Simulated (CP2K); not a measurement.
Consider 2-carboxyfuran at its PBE geometry (Å).

```xyz
12

O     2.2506   -0.7209    1.3800
C     1.7146   -0.2362    0.3970
O     2.4276    0.2546   -0.6689
C     0.2797   -0.0930    0.1742
C    -0.4609    0.4167   -0.8674
C    -1.8279    0.2834   -0.4952
C    -1.8280   -0.2981    0.7472
O    -0.5546   -0.5368    1.1766
H     3.3657    0.1197   -0.4229
H    -0.0548    0.8300   -1.7835
H    -2.6993    0.5784   -1.0686
H    -2.6128   -0.5978    1.4314
```

Method: CP2K XAS_TDP, all-electron GAPW, PBEh(45%), aug-cc-pVDZ, TDA, GW2X-corrected core level, no relativity.

**Question.** Predict the bright core excitations at the O K edge.

Leading lines: O1 531.75 eV, O3 535.46 eV and O8 534.62 eV. The leading line of an atom is its first one with 35 % of the strongest within 2.5 eV of its lowest line over the strength cut. Core ionisation energies at this level: O3 539.80, O8 540.02 and O1 537.68 eV.

The first six lines of each atom with a strength over 0.0015:

```
                  atom  energy (eV)  states  strength, one atom  above the computed threshold
      O1 (bonded to C)       531.75       1              0.0348                              
                             535.88       1              0.0027                              
                             536.75       1              0.0019                              
                             536.85       1              0.0033                              
                             537.51       1              0.0016                              
                             538.42       1              0.0027                           yes
O3 (bonded to C and H)       535.46       1              0.0113                              
                             536.67       1              0.0197                              
                             538.51       1              0.0062                              
                             539.20       2              0.0060                              
                             539.32       1              0.0035                              
                             539.40       1              0.0098                              
    O8 (bonded to 2 C)       534.62       1              0.0249                              
                             538.31       1              0.0024                              
                             538.34       1              0.0029                              
                             538.83       1              0.0072                              
                             539.04       1              0.0145                              
                             539.23       1              0.0030
```

Lines are vertical, at one geometry, with no vibrational structure. GW2X ionisation energies and lines can be off by 1 to 2 eV either way, and a good line position may hide errors that cancel. These values hold no scalar relativity, about 0.4 eV for O 1s. Rydberg lines, and the discretised continuum above threshold, depend on the basis and the box.

Run time: 67 s on 2 threads of Arm Neoverse N1, shared host (CP2K, core-level spectrum, PBEh(45%), all-electron, C5H4O3, 12 atoms, basis aug-cc-pVDZ).

[Banner, clock and machine lines of the logs are left out without a mark of their own.]

[Logs are printed without paths, hosts, clocks, repeated set-up lines and the standing remarks that a program may print on its own settings, such as how far it seeks lower states.]

[Hosts, paths, dates, database ids (printed as entryN), source tags and the programs' standing remarks are cut or masked in the printed files.]
